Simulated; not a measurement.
Records of electronic-structure calculations.

```
CsScCo4: relaxing a made-up structure
1.0
     0.00000    3.53083    3.53083
     3.53083    0.00000    3.53083
     3.53083    3.53083    0.00000
Cs Co Sc
1 4 1
Direct
  0.75000 0.75000 0.75000
  0.37332 0.37332 0.88003
  0.37332 0.88003 0.37332
  0.37332 0.37332 0.37332
  0.88003 0.37332 0.37332
  0.00000 0.00000 0.00000
# method: DFT, PBEsol, plane-wave PAW, files of the set soft_1, scalar-relativistic, ferromagnetic start, cell and ions relaxed at zero pressure; PAW set soft_1
# program: unnamed code
# settings: cutoff 420 eV, 6×6×6 k-mesh, Fermi-Dirac occupations, smearing width 0.05 eV, collinear spin, PAW set soft 1, starting moments 0 2 2 2 2 0 μB
# cost: 1 run, 36 s in all on 4 threads of AMD EPYC 9B14 (Zen 4), shared host (the runs of this entry)
# notes: The run is spin-polarised, with a total moment of 4.01 μB a cell (absolute 5.74). Spin-orbit coupling is left out, which can matter for elements this heavy.
# space group, relaxed: F-43m
# conventional cell: a = 7.062, b = 7.062, c = 7.062 Å; α = 90.0°, β = 90.0°, γ = 90.0°
# volume per atom: 14.67 Å³ (guess 23.03)
# total moment: 4.01 μB in the cell of 6 atoms
```

[Logs are printed without paths, hosts, clocks, repeated set-up lines and the standing remarks that a program may print on its own settings, such as how far it seeks lower states.]

[Hosts, paths, dates, database ids (printed as entryN), source tags and the programs' standing remarks are cut or masked in the printed files.]
